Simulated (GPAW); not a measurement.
## S/Pd(100): dipole along the normal against field, fitted and tested on a withheld row

System: S/Pd(100), 4 Pd and 1 S in the cell. Cell as run: a = 2.751, b = 2.751, c = 21.503 Å, angles 90.0, 90.0, 90.0°, 5 atoms. From the study “S/Pd(100) in an electric field”.

Method: GPAW, PAW setups; slab in vacuum, relaxation; induced dipole against applied field (GPAW 26.7.0). Settings shared by all rows: cutoff 400 eV. The in-plane lattice was kept as typed, which isn't the functional's own and leaves some strain; spin-orbit coupling and temperature are left out.

The table, with one value held back:

| field (V/Å) | dipole along the normal (e·Å) |
| --- | --- |
| -0.2 | -0.0854 |
| -0.1 | -0.0422 |
| -0.05 | -0.0205 |
| 0 | ? |
| 0.05 | 0.0228 |
| 0.1 | 0.0445 |
| 0.2 | 0.0878 |
| 0.3 | 0.1312 |

**Question.** What dipole along the normal should the row at field = 0 V/Å hold? Fit a suitable law to the other rows.

**Law.** In a weak field the induced dipole is proportional to the field, so the points should lie on a straight line whose intercept is the permanent dipole. In symbols, p = c0 + c1 F, with dipole along the normal in e·Å.

**Fit.** Least squares on 7 rows: the means are 0.0428571 for F and 0.0197429 for the value; the sums about the means are Sxx = 0.182143 and Sxy = 0.0789121. So c1 = Sxy/Sxx = 0.433243 and c0 = 0.0197429 − c1 × 0.0428571 = 0.0011753.

| field (V/Å) | computed | fit | computed − fit |
| --- | --- | --- | --- |
| -0.2 | -0.0854 | -0.08547 | 0.00007 |
| -0.1 | -0.0422 | -0.04215 | -0.00005 |
| -0.05 | -0.0205 | -0.02049 | -0.00001 |
| 0.05 | 0.0228 | 0.02284 | -0.00004 |
| 0.1 | 0.0445 | 0.04450 | 0.00000 |
| 0.2 | 0.0878 | 0.08782 | -0.00002 |
| 0.3 | 0.1312 | 0.13115 | 0.00005 |

The slope, 0.433 e Å²/V, is the response of the cell; times 14.40 eV Å it is a polarisability volume α of 6.24 Å³. Over the cell's area of 7.566 Å², 4πα/A = 10.4 Å, which in a slab model is d (1 − 1/ε).

**Prediction.** At field = 0 V/Å the law predicts 0.00118 e·Å. The computed value is 0.0011 e·Å, 0.00008 below the prediction. The row lies between fitted rows, so this is an interpolation. The miss is 1.8 times the rms residual of the fit, 0.00004.

Measured cost of this study's runs, whether or not they are used above (GPAW, whole script, PBE, Pd4S, 5 atoms, k-mesh 11×11, cutoff 400 eV): 8 runs, 4 to 11 min each, on 1 thread of Arm Neoverse V1, shared host.

[Hosts, paths, dates, database ids (printed as entryN), source tags and the programs' standing remarks are cut or masked in the printed files.]
